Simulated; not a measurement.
# La on Cu(111): change of the work function, part 3 of 5

Wanted: Δφ(θ) for La/Cu(111), starting from the fcc site.

Plane-wave DFT, PBE, built-in PAW (the session's first sound run).

So far, work function, upper face (eV): step 2 (the clean slab) 4.82; step 3 (37 atoms, coverage 0.111 ML, cell 3x3) 2.23.

## 4. Adsorbate added, k-mesh 7×7×1, coverage 0.25 ML

System of this step: La/Cu(111). The cell holds 17 atoms: 16 Cu and 1 La. Cell: a = 5.105 Å, b = 5.105 Å, c = 27.503 Å, α = 90.0°, β = 90.0°, γ = 60.0°. Vacuum lies along c.

Another coverage, to see how the dipoles act on each other as their distance changes.

Input file input.yaml:

```yaml
crystal:
  lattice:
    - [5.1053109602, 1.0e-10, 0.0]
    - [2.5526554801, 4.4213289858, 0.0]
    - [0.0, 0.0, 27.5029371546]
  atoms:
    - { symbol: Cu, position: [0.0, 0.0, 0.3272377764] }
    - { symbol: Cu, position: [0.1666666667, 0.1666666667, 0.4030200269] }
    - { symbol: Cu, position: [0.3333333333, 0.3333333333, 0.4791985682] }
    - { symbol: Cu, position: [0.0, 0.0, 0.5549542473] }
    - { symbol: Cu, position: [0.0, 0.5, 0.3272377764] }
    - { symbol: Cu, position: [0.1666666667, 0.6666666667, 0.4030200269] }
    - { symbol: Cu, position: [0.3333333333, 0.8333333333, 0.4791985682] }
    - { symbol: Cu, position: [0.0, 0.5, 0.5549542473] }
    - { symbol: Cu, position: [0.5, 0.0, 0.3272377764] }
    - { symbol: Cu, position: [0.6666666667, 0.1666666667, 0.4030200269] }
    - { symbol: Cu, position: [0.8333333333, 0.3333333333, 0.4791985682] }
    - { symbol: Cu, position: [0.5, 0.0, 0.5549542473] }
    - { symbol: Cu, position: [0.5, 0.5, 0.3272377764] }
    - { symbol: Cu, position: [0.6666666667, 0.6666666667, 0.4030200269] }
    - { symbol: Cu, position: [0.8333333333, 0.8333333333, 0.4791985682] }
    - { symbol: Cu, position: [0.5, 0.5, 0.5549542473] }
    - { symbol: La, position: [0.1666666667, 0.1666666667, 0.6727622236] }
kpoints:
  mp_grid: { grid: [7, 7, 1] }
hamiltonian:
  xc: pbe
scf:
  occupations: { method: fermi_dirac, width: 0.1 }
  convergence: { dr2_threshold: 1.0e-08 }
efield:
  axis: 3
  dipole_correction: true
  ramp_position: 0.97
  ramp_width: 0.06
relax:
  f_tol: 0.02
  max_steps: 60
  constraints: [{ sites: [0, 1, 4, 5, 8, 9, 12, 13] }]
output:
  bader: true
  dos: { projected: true, e_range: [-8, 4] }
  write_potential: true
  write_density: true
  volumetric_format: npy
  elf: true
```

On the command line:

```
$ dft run input.yaml --threads 4 --pin off --max-ram 12288MiB --backend cpu --events-out ev --progress --plain --runs-dir out
```

Numbers of over 12 decimals in the logs are rounded to 6 here.

What it wrote:

```text
La: projections on atomic orbitals take those of the free atom [Kr 4d10] 4f0 5s2 5p6 5d1 6s2, of charge +0.00 (hamiltonian.pseudopotentials.projection_atoms); the dataset's partial waves leave at most 1.9e-5 of an orbital's norm unspanned inside its sphere
[...]
Crystal: 17 atoms, lattice volume = 620.803 Å³
Basis set: ecut = 420 eV, 12241 PW (Γ), exchange–correlation on 72×72×384 points (8 copies of the dense FFT grid, shifted against one another)
Bands: 189, of which v1, the nominal top of the filled ones, is band 158 counted from 1 (157 counted from 0)
Symmetry: 6 space group operations
[...]
k-points: 8 of 49 (time reversal used)
[...]
SCF iter   1: F=—  HF=-112248.650860 eV  |F-HF|=—  |Δ(HF+E_count)|=         —  Δρ=2.78e-2  dr2=2.98e1  ethr=1.77e-3  p=0.279 e·Å  D=8.15e-2 V/Å  ΔV_dip=-2.24 eV  dr2_dipole=1.26e1  V_vac-E_F(+/−)=2.76/5.00 eV  ⟨swp⟩=7.0  Hψ=5959  notcnv=0  defer=30
[...]
SCF iter  15: F=-112248.428612 eV  HF=-112248.428612 eV  |F-HF|=3.74e-8  |Δ(HF+E_count)|=   1.11e-8  Δρ=1.09e-6  dr2=9.87e-9  ethr=3.17e-12  p=0.242 e·Å  D=7.05e-2 V/Å  ΔV_dip=-1.94 eV  dr2_dipole=4.80e-11  V_vac-E_F(+/−)=2.86/4.80 eV  ⟨swp⟩=13.5  Hψ=12109  notcnv=0
SCF 1 converged in 15 iterations: F = -112248.428612 eV  dr2 = 9.87e-9
[...]
relax step   1: F+E_penalty+E_count = -112248.42861232 eV  Δ(F+E_penalty+E_count) = +0.000e0 eV  max|allowed force component| = 1.476e0 eV/Å  Δτ_max = 0.0000 Å  (15 SCF iters, accepted)
[...]
SCF iter  14: F=-112248.738328 eV  HF=-112248.738328 eV  |F-HF|=2.73e-8  |Δ(HF+E_count)|=   4.47e-8  Δρ=1.02e-6  dr2=8.02e-9  ethr=3.17e-12  p=0.241 e·Å  D=7.02e-2 V/Å  ΔV_dip=-1.93 eV  dr2_dipole=1.40e-13  V_vac-E_F(+/−)=2.86/4.80 eV  ⟨swp⟩=14.2  Hψ=11487  notcnv=0
SCF 2 converged in 14 iterations: F = -112248.738328 eV  dr2 = 8.02e-9
relax step   2: F+E_penalty+E_count = -112248.73832843 eV  Δ(F+E_penalty+E_count) = -3.097e-1 eV  max|allowed force component| = 1.500e0 eV/Å  Δτ_max = 0.1964 Å  (14 SCF iters, accepted)
SCF iter   1: F=—  HF=-112249.054702 eV  |F-HF|=—  |Δ(HF+E_count)|=         —  Δρ=2.34e-3  dr2=1.44e-1  ethr=3.90e-4  p=0.241 e·Å  D=7.03e-2 V/Å  ΔV_dip=-1.93 eV  dr2_dipole=1.38e-2  V_vac-E_F(+/−)=2.86/4.79 eV  ⟨swp⟩=5.9  Hψ=3583  notcnv=0  defer=55
[...]
SCF iter  15: F=-112249.040429 eV  HF=-112249.040429 eV  |F-HF|=2.88e-9  |Δ(HF+E_count)|=   2.10e-8  Δρ=9.39e-7  dr2=6.99e-9  ethr=3.17e-12  p=0.242 e·Å  D=7.05e-2 V/Å  ΔV_dip=-1.94 eV  dr2_dipole=1.98e-9  V_vac-E_F(+/−)=2.85/4.79 eV  ⟨swp⟩=13.2  Hψ=10830  notcnv=0
SCF 3 converged in 15 iterations: F = -112249.040429 eV  dr2 = 6.99e-9
relax step   3: F+E_penalty+E_count = -112249.04042905 eV  Δ(F+E_penalty+E_count) = -3.021e-1 eV  max|allowed force component| = 1.400e0 eV/Å  Δτ_max = 0.1970 Å  (15 SCF iters, accepted)
[...]
relax step   4: F+E_penalty+E_count = -112249.32219189 eV  Δ(F+E_penalty+E_count) = -2.818e-1 eV  max|allowed force component| = 1.047e0 eV/Å  Δτ_max = 0.1955 Å  (16 SCF iters, accepted)
[...]
relax step   5: F+E_penalty+E_count = -112249.48942457 eV  Δ(F+E_penalty+E_count) = -1.672e-1 eV  max|allowed force component| = 3.721e-1 eV/Å  Δτ_max = 0.1950 Å  (15 SCF iters, accepted)
[...]
relax step   6: F+E_penalty+E_count = -112249.57118389 eV  Δ(F+E_penalty+E_count) = -8.176e-2 eV  max|allowed force component| = 9.595e-2 eV/Å  Δτ_max = 0.1822 Å  (15 SCF iters, accepted)
[...]
relax step   7: F+E_penalty+E_count = -112249.57369114 eV  Δ(F+E_penalty+E_count) = -2.507e-3 eV  max|allowed force component| = 4.658e-2 eV/Å  Δτ_max = 0.0881 Å  (14 SCF iters, accepted)
SCF iter   1: F=—  HF=-112249.575222 eV  |F-HF|=—  |Δ(HF+E_count)|=         —  Δρ=7.78e-4  dr2=4.41e-3  ethr=1.15e-5  p=0.276 e·Å  D=8.04e-2 V/Å  ΔV_dip=-2.21 eV  dr2_dipole=1.05e-3  V_vac-E_F(+/−)=2.60/4.81 eV  ⟨swp⟩=2.6  Hψ=3227  notcnv=0  defer=63
[...]
SCF iter  10: F=-112249.574440 eV  HF=-112249.574440 eV  |F-HF|=3.74e-8  |Δ(HF+E_count)|=   4.81e-8  Δρ=8.57e-7  dr2=9.08e-9  ethr=3.17e-12  p=0.275 e·Å  D=8.01e-2 V/Å  ΔV_dip=-2.20 eV  dr2_dipole=3.24e-10  V_vac-E_F(+/−)=2.61/4.81 eV  ⟨swp⟩=11.4  Hψ=12010  notcnv=0
SCF 8 converged in 10 iterations: F = -112249.574440 eV  dr2 = 9.08e-9
relax step   8: F+E_penalty+E_count = -112249.57443955 eV  Δ(F+E_penalty+E_count) = -7.484e-4 eV  max|allowed force component| = 4.632e-3 eV/Å  Δτ_max = 0.0221 Å  (10 SCF iters, accepted)
[...]
SCF converged after 10 iterations
Free energy (F): -112249.574440 eV
[...]
Internal energy: -112249.269294 eV  (E = F + TS)
E sigma→0 (E₀):  -112249.421867 eV
Entropy (-TS):   -0.305146 eV (-17.950 meV/atom)
Fermi energy:    3.573684 eV
Dipole field:    D = 0.080153 V/Å  (p = 0.274989 e·Å, saw-weighted, corrected)
Work function:   Φ+ = 2.6054 eV   Φ− = 4.8098 eV
[...]
--- Forces (eV/Å), atoms counted from 1 ---
  atom   1  Cu     0.01973115     0.01139178     0.00259691
  atom   2  Cu     0.00000000    -0.00000000     0.08069669
  atom   3  Cu     0.00095464     0.00055116     0.00128556
  atom   4  Cu     0.00051753     0.00029880    -0.00170772
  atom   5  Cu     0.00000000    -0.02278357     0.00259691
  atom   6  Cu     0.07910918    -0.04567370    -0.01387518
  atom   7  Cu     0.00000000    -0.00110233     0.00128556
  atom   8  Cu     0.00000000    -0.00059759    -0.00170772
  atom   9  Cu    -0.01973115     0.01139178     0.00259691
  atom  10  Cu    -0.00000000     0.09134741    -0.01387518
  atom  11  Cu    -0.00095464     0.00055116     0.00128556
  atom  12  Cu    -0.00051753     0.00029880    -0.00170772
  atom  13  Cu     0.00000000    -0.00000000    -0.04848747
  atom  14  Cu    -0.07910918    -0.04567370    -0.01387518
  atom  15  Cu     0.00000000     0.00000000    -0.00033590
  atom  16  Cu     0.00000000    -0.00000000    -0.00149457
  atom  17  La     0.00000000    -0.00000000     0.00463250
  max |Σ_I F_I| component: 9.00e-5 eV/Å
--- Band table (eV; the first three rows and the last of 8) ---
  k-point 0: bands = [... 154 lower, 3.0614, 3.0614, 3.7488, 3.8473, 3.8473, 3.9443, 4.2808, 4.3771, ... 27 higher]
  k-point 1: bands = [... 154 lower, 3.0745, 3.1709, 3.1799, 3.6876, 3.7469, 3.7825, 4.0642, 4.2664, ... 27 higher]
  k-point 2: bands = [... 154 lower, 2.9336, 3.2449, 3.2767, 3.6322, 3.6477, 3.6716, 4.1720, 4.3052, ... 27 higher]
  k-point 7: bands = [... 154 lower, 2.2731, 2.7009, 2.8762, 3.6612, 3.9192, 4.0127, 4.3112, 4.3756, ... 27 higher]
--- Relaxed structure (8 steps of the walk, 8 accepted, 0 SCFs on fresh bases) ---
  F+E_penalty+E_count = -112249.57443955 eV   max|allowed force component| = 4.632e-3 eV/Å
  atoms:
[...]
- { symbol: Cu, position: [0.166667, 0.166667, 0.4030200269] }
    - { symbol: Cu, position: [0.334970, 0.334970, 0.479626] }
    - { symbol: Cu, position: [-0.00375954, -0.00375954, 0.553757] }
    - { symbol: Cu, position: [0.0, 0.500000, 0.3272377764] }
    - { symbol: Cu, position: [0.166667, 0.666667, 0.4030200269] }
    - { symbol: Cu, position: [0.334970, 0.830060, 0.479626] }
    - { symbol: Cu, position: [-0.00375954, 0.507519, 0.553757] }
    - { symbol: Cu, position: [0.500000, -1.7959490104895715e-17, 0.3272377764] }
    - { symbol: Cu, position: [0.666667, 0.166667, 0.4030200269] }
    - { symbol: Cu, position: [0.830060, 0.334970, 0.479626] }
    - { symbol: Cu, position: [0.507519, -0.00375954, 0.553757] }
    - { symbol: Cu, position: [0.500000, 0.500000, 0.3272377764] }
    - { symbol: Cu, position: [0.666667, 0.666667, 0.4030200269] }
    - { symbol: Cu, position: [0.833333, 0.833333, 0.476839] }
    - { symbol: Cu, position: [0.500000, 0.500000, 0.569105] }
    - { symbol: La, position: [0.166667, 0.166667, 0.638423] }
--- Bader charges: 17 sites ---
  site symbol  charge [e]  shift [e]
     0     Cu     -0.0201     0.0001
     1     Cu      0.0259     0.0002
     2     Cu      0.0101     0.0001
     3     Cu     -0.2186     0.0001
     4     Cu     -0.0201     0.0001
     5     Cu      0.0239     0.0002
     6     Cu      0.0101     0.0001
     7     Cu     -0.2185     0.0001
     8     Cu     -0.0201     0.0001
     9     Cu      0.0239     0.0002
    10     Cu      0.0101     0.0001
    11     Cu     -0.2185     0.0001
    12     Cu     -0.0230     0.0002
    13     Cu      0.0239     0.0002
    14     Cu     -0.0352     0.0002
    15     Cu     -0.3400     0.0002
    16     La      0.9863     0.0001
  estimated error of the sums over rays = 3.8e-4 e
```

Run time: 7.2 min. Hardware: 4 threads of Arm Neoverse V1, shared host; peak memory 3 GiB.

The steps of the relaxation:

| step | energy less that of the first step (eV) | largest force component (eV/Å) |
| --- | --- | --- |
| 1 | 0.0000 | 1.4760 |
| 2 | -0.3097 | 1.5002 |
| 3 | -0.6118 | 1.3999 |
| 4 | -0.8936 | 1.0471 |
| 5 | -1.0608 | 0.3721 |
| 6 | -1.1426 | 0.0960 |
| 7 | -1.1451 | 0.0466 |
| 8 | -1.1458 | 0.0046 |

Forces are held to the 6 operations that the run works with; a distortion that breaks them can't arise in this run.

The atoms that moved most (Å):

| atom | dx | dy | dz | length |
| --- | --- | --- | --- | --- |
| La17 | 0.000 | 0.000 | -0.944 | 0.944 |
| Cu16 | 0.000 | 0.000 | 0.389 | 0.389 |
| Cu15 | 0.000 | 0.000 | -0.065 | 0.065 |
| Cu4 | -0.029 | -0.017 | -0.033 | 0.047 |
| Cu12 | 0.029 | -0.017 | -0.033 | 0.047 |
| Cu8 | 0.000 | 0.033 | -0.033 | 0.047 |
| Cu11 | -0.013 | 0.007 | 0.012 | 0.019 |
| Cu7 | 0.000 | -0.014 | 0.012 | 0.019 |

Numbers from this step:

* energy at zero smearing: -112249.4219 eV
* work function, upper face: 2.605 eV
* work function, lower face: 4.810 eV
* dipole along the normal: 0.2750 e·Å
* step between the vacuum levels: -2.204 eV

Running mean over 2.084 Å of the planar mean; the ramp of the sawtooth is left out. Table of electron's electrostatic potential energy less the Fermi level by z:

z (Å), electron's electrostatic potential energy less the Fermi level (eV) and a bar from the least value:
```
      3.5       4.81 ##############################
      4.0       4.81 ##############################
      4.5       4.81 ##############################
      5.0       4.81 ##############################
      5.5       4.79 ##############################
      6.0       4.76 ##############################
      6.5       4.62 ##############################
      7.0       4.13 ############################
      7.5       2.02 ########################
      8.0      -2.74 #############
      8.5      -7.09 ####
      9.0      -8.55 #
      9.5      -8.75 
     10.0      -8.80 
     10.5      -8.85 
     11.0      -8.88 
     11.5      -8.86 
     12.0      -8.82 
     12.5      -8.81 
     13.0      -8.83 
     13.5      -8.77 
     14.0      -8.35 #
     14.5      -8.11 ##
     15.0      -8.44 #
     15.5      -8.68 
     16.0      -7.53 ###
     16.5      -5.13 ########
     17.0      -3.73 ###########
     17.5      -3.88 ###########
     18.0      -3.51 ############
     18.5      -2.01 ###############
     19.0      -0.11 ###################
     19.5       1.38 ######################
     20.0       2.05 ########################
     20.5       2.35 #########################
     21.0       2.49 #########################
     21.5       2.56 #########################
     22.0       2.58 #########################
     22.5       2.60 #########################
     23.0       2.60 #########################
     23.5       2.60 #########################
     24.0       2.60 #########################
```

The density of states has structure finer than the step of the table below, so its rows give means over 0.25 eV, whole bins alone (the curve runs from -8 to 1.98 eV). Peaks (eV: height): -3.760: 86.1, -3.460: 82.2, -2.980: 89.6, -2.710: 104, -2.110: 82.7, -1.680: 120, 0.840: 150.

The density of states by energy, zero at the Fermi level; means over each step:

| energy (eV) | density of states (states/eV a cell) |
| --- | --- |
| -7.75 | 1.20 |
| -7.50 | 2.23 |
| -7.25 | 2.17 |
| -7.00 | 1.73 |
| -6.75 | 3.16 |
| -6.50 | 1.12 |
| -6.25 | 1.76 |
| -6.00 | 5.41 |
| -5.75 | 3.66 |
| -5.50 | 2.65 |
| -5.25 | 8.83 |
| -5.00 | 6.65 |
| -4.75 | 16.2 |
| -4.50 | 19.8 |
| -4.25 | 30.9 |
| -4.00 | 32.8 |
| -3.75 | 35.7 |
| -3.50 | 44.7 |
| -3.25 | 48.1 |
| -3.00 | 63.9 |
| -2.75 | 60.0 |
| -2.50 | 53.8 |
| -2.25 | 59.6 |
| -2.00 | 62.5 |
| -1.75 | 72.9 |
| -1.50 | 31.0 |
| -1.25 | 7.03 |
| -1.00 | 6.23 |
| -0.75 | 8.73 |
| -0.50 | 7.45 |
| -0.25 | 5.53 |
| 0.00 | 10.7 |
| 0.25 | 10.7 |
| 0.50 | 6.44 |
| 0.75 | 49.2 |
| 1.00 | 23.6 |
| 1.25 | 9.17 |
| 1.50 | 6.77 |
| 1.75 | 6.92 |

Projected DOS per atom over height of the atomic layer and energy from the Fermi level. Layers: Cu4 Cu4 Cu4 Cu4 La from below.

Values in states/eV, 22 rows by 5 columns, each cell a mean:
```
 0.1  0.1  0.1  0.2  2.5
 0.2  0.2  0.2  0.2  3.7
 0.2  0.2  0.2  0.2 30.3
 0.2  0.2  0.1  0.2  4.5
 0.4  0.3  0.3  0.2  2.3
 0.3  0.3  0.3  0.3  1.4
 0.4  0.3  0.4  0.3  0.8
 2.3  1.8  1.3  0.6  0.4
 4.9  4.0  4.1  3.1  0.5
 3.8  2.6  3.8  3.8  0.6
 4.9  3.5  3.4  3.8  0.6
 2.4  3.0  3.0  4.3  0.6
 1.8  2.3  1.9  2.9  0.3
 1.2  2.4  2.2  1.9  0.2
 0.7  1.4  1.4  1.2  0.2
 0.4  0.7  0.7  0.5  0.1
 0.2  0.3  0.3  0.2  0.1
 0.2  0.3  0.3  0.3  0.1
 0.1  0.1  0.1  0.1  0.0
 0.1  0.2  0.2  0.1  0.0
 0.1  0.2  0.2  0.1  0.0
 0.0  0.1  0.1  0.0  0.0
```
Columns: height of the atomic layer (Å) from 9 to 17.6; rows upwards: energy from the Fermi level (eV) from -7.96 to 1.95.

ELF in the ca plane at fractional y = 0.167, with atoms of Cu and La within 0.2 Å of it. It is the smooth field of the valence electrons, not physical close to the nuclei.

Ten even steps from '0' (0.00) to '9' (0.84), each cell a mean:
```
22222222222122222222222367631111110000000000
22222222222122222222232111110111110000000000
22222222222222222222233211011122110000000000
22332256322322222222333322122332210000000000
33332289422333222233333332223332210000000000
22222245322322222222333321112222210000000000
22222222222222222222233210001122110000000000
22222222222122222222232122211111110000000000
22222222222122222222222578742111110000000000
22222222222222222222225899984101100000000000
22322256322222222223327844896210100000000000
33332289422332222334327711697210000000000000
22222245322222222223327865896210100000000000
22222122222221222222224899984101100000000000
```
Columns run along c (16.0 Å, from fractional 0.31 to 0.89 of the cell), rows up along a (5.1 Å). Atoms in or near the plane, at fractional coordinates: Cu at (0.40, 0.17), Cu at (0.40, 0.67), La at (0.64, 0.17).

Valence density in the ca plane at fractional y = 0.167, with atoms of Cu and La within 0.2 Å of it. It is the smooth field of the valence electrons, not physical close to the nuclei.

Values in e/Å³, 8 rows by 16 columns, each cell a mean:
```
 1  0  0  0  1  0  1  0  0  0  0  0  0  0  0  0
 0  0  4  1  0  0  0  0  0  0  0  0  0  0  0  0
 0  1 27  2  0  0  0  0  0  0  0  0  0  0  0  0
 0  0  4  1  0  0  0  0  0  0  0  0  0  0  0  0
 1  0  0  0  1  0  1  0  0  0  0  0  0  0  0  0
 0  0  4  1  0  0  0  0  1  1  0  0  0  0  0  0
 0  1 27  2  0  0  0  0  1  1  0  0  0  0  0  0
 0  0  4  1  0  0  0  0  1  1  0  0  0  0  0  0
```
Columns run along c (16.0 Å, from fractional 0.31 to 0.89 of the cell), rows up along a (5.1 Å). Atoms in or near the plane, at fractional coordinates: Cu at (0.40, 0.17), Cu at (0.40, 0.67), La at (0.64, 0.17).

Electrostatic potential energy in the ca plane at fractional y = 0.167, with atoms of Cu and La within 0.2 Å of it. With pseudopotentials it is smooth inside the atoms' cores, unlike the true potential.

Ten even steps from '0' (-43 eV) to '9' (7 eV), each cell a mean:
```
54689988999755788656898766788999999999999999
65689988899755798756899988899999999999999999
87899743589877899878999999999999999999999999
99998300169999999999999999999999999999999999
99998200059999999999999999999999999999999999
98998400279999999999999999999999999999999999
77799754689877899877999999999999999999999999
54689988999755788646899888889999999999999999
65689988899755798756898755688999999999999999
87899743589877899888886310268999999999999999
99998300169999999999984011037899999999999999
99998200059999999999983044027899999999999999
98998400279999999999985001047899999999999999
77799754689877899878887411368999999999999999
```
Columns run along c (16.0 Å, from fractional 0.31 to 0.89 of the cell; values clipped at the 3rd and 97th percentile), rows up along a (5.1 Å). Atoms in or near the plane, at fractional coordinates: Cu at (0.40, 0.17), Cu at (0.40, 0.67), La at (0.64, 0.17).

The relaxation took 8 steps and lowered the energy by 1.1 eV; the largest force on the free atoms ends at 0.0046 eV/Å.

By hand: a sheet of dipoles makes a step −p/(ε₀A) in the electron's potential. With e/ε₀ = 180.95 V·Å, p = 0.2750 e·Å and A = 22.57 Å², that is −180.95 × (0.2750) / 22.57 = -2.204 eV, and the two vacuum levels of the run differ by -2.204 eV.

The covered face has 2.61 eV, -2.21 eV against the clean one; the bare back face has moved by -0.01 eV, a measure of how thin the slab is.

## 5. Work function against coverage

This step: plane-wave DFT, PBE, built-in PAW; work function against coverage.

The runs are now put side by side.

Numbers from this step:

```yaml
work_function_of_the_clean_face: 4.820 eV
largest_change_of_the_work_function: -2.587 eV
```

Table of work function of the covered face by coverage:

| coverage (adsorbates/nm²) | work function of the covered face (eV) |
| --- | --- |
| 0.00 | 4.82 |
| 1.97 | 2.23 |
| 4.43 | 2.61 |

The dipole per adsorbate comes from the change of the cell's dipole. Coverage, by row:

| coverage (1/nm²) | coverage (ML) | work function (eV) | change (eV) | dipole per adsorbate, positive end outwards (debye) | mean height of the added atoms over the highest substrate atom (Å) |
| --- | --- | --- | --- | --- | --- |
| 1.969 | 0.1111 | 2.233 | -2.587 | 3.531 | 2.065 |
| 4.43 | 0.25 | 2.605 | -2.215 | 1.321 | 1.906 |

(Continued in part 4 of 5.)

[Logs are printed without paths, hosts, clocks, repeated set-up lines and the standing remarks that a program may print on its own settings, such as how far it seeks lower states.]

[Hosts, paths, dates, database ids (printed as entryN), source tags and the programs' standing remarks are cut or masked in the printed files.]

[Maps of the electrostatic potential energy from the program leave out the sawtooth potential of an applied field or a dipole correction, so their vacuum need not be flat; planar profiles and work functions include it.]

[The density of states shown here was stored with 400 of the rows of the run's finer table, so its peaks can read low, often by over a quarter, or be missed, and its means over a window can be off by a tenth or more.]
